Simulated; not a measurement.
Computed results, one entry a study.

```
! title: The puckered SnSe bilayer (AB) between two gates
! method: plane-wave DFT, PBE-D3(BJ), built-in PAW (and 1 further level or step)
! program: unnamed code
! settings of one run: cutoff 420 eV, 16×18×1 k-mesh, Fermi-Dirac occupations, smearing width 0.02585 eV, 2 layers, stack puckered SnSe bilayer (AB), gates two, opposite, displacement field 0, PAW set soft 2, distance from the layer to a gate 5 Å
! cost: 9 runs, 50 min in all on 4 threads of Arm Neoverse V2, shared host (the runs of this entry)
! notes: The program’s warnings: xc potential rough in thin density. Spin-orbit coupling is left out, which matters for the bands of elements this heavy.
! gap with uncharged gates: 0.893 eV
! electrostatic distance between the gates: 7.81 Å
! geometric distance between the gates: 18.7 Å
! gap at 3.62 V/nm: 0.874 eV
CELL_PARAMETERS angstrom
4.39204 0.00000 0.00000
0.00000 4.24053 0.00000
0.00000 0.00000 47.26280
ATOMIC_POSITIONS crystal
Sn 0.03197 0.00000 0.40836
Se 0.46628 0.50000 0.41282
Se 0.96764 0.00000 0.46575
Sn 0.53412 0.50000 0.47040
Sn 0.03412 0.50000 0.52960
Se 0.46764 0.00000 0.53425
Se 0.96628 0.50000 0.58718
Sn 0.53197 0.00000 0.59164
```

[Logs are printed without paths, hosts, clocks, repeated set-up lines and the standing remarks that a program may print on its own settings, such as how far it seeks lower states.]

[Hosts, paths, dates, database ids (printed as entryN), source tags and the programs' standing remarks are cut or masked in the printed files.]

[Maps of the electrostatic potential energy from the program leave out the sawtooth potential of an applied field or a dipole correction, so their vacuum need not be flat; planar profiles and work functions include it.]
